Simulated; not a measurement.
Two G0W0 runs on AlGaAs2 (zincblende [001] superlattice) (P-4m2).

The structure was built from a prototype and need not be the compound's stable phase.

```xyz
8
Lattice="4.0121 0.0000 0.0000 0.0000 4.0122 0.0000 0.0000 0.0000 11.3080" Properties=species:S:1:pos:R:3 pbc="T T T"
Ga    0.0000    0.0000    0.7084
As    2.0061    0.0000    2.1177
Ga    2.0061    2.0061    3.5269
As    0.0000    2.0061    4.9413
Al    0.0000    0.0000    6.3544
As    2.0061    0.0000    7.7716
Al    2.0061    2.0061    9.1887
As    0.0000    2.0061   10.6018
```

The structure was relaxed with PBEsol. The runs that relaxed it are not among those shown. PAW set soft_1, made with PBE.

The first (start PBEsol, 4×4×2 mesh, 543 empty bands, screening to 120 eV; 1 × NVIDIA H100 80GB HBM3 (shared by 6 runs) with 3 threads of AMD EPYC 7R13 (Zen 3), shared host) gave, on its mesh: starting gap 1.06 eV, G0W0 gap 1.86 eV, RPA ε∞ (mean) 18.92, 43 s.

The second gave: starting gap 1.06 eV, G0W0 gap 1.58 eV, RPA ε∞ (mean) 19.35, 27 s.

Q: What was changed in the input? Choose among start, files, mesh, bands and cutoff, frequency model or another key.

Changed: empty bands from 543 to 137 and screening cutoff (eV) from 120.0 to 48. The starting gap stayed, which rules out the functional and points to the GW step. Other changes could give like numbers; this is the one that was made.

Limits: not at the basis limit; no spin-orbit coupling; coarse k mesh.

[Paths, hosts, dates, memory and timing lines, banners, echoed tables and standing remarks are left out of the program output.]

[Logs are printed without paths, hosts, clocks, repeated set-up lines and the standing remarks that a program may print on its own settings, such as how far it seeks lower states.]

[Runs of the session that timed out or met a known fault of the program may be left out.]

[Cells called generated may have been cut or substituted from an entry of the Crystallography Open Database or the Materials Project.]

[Hosts, paths, dates, database ids (printed as entryN), source tags and the programs' standing remarks are cut or masked in the printed files.]
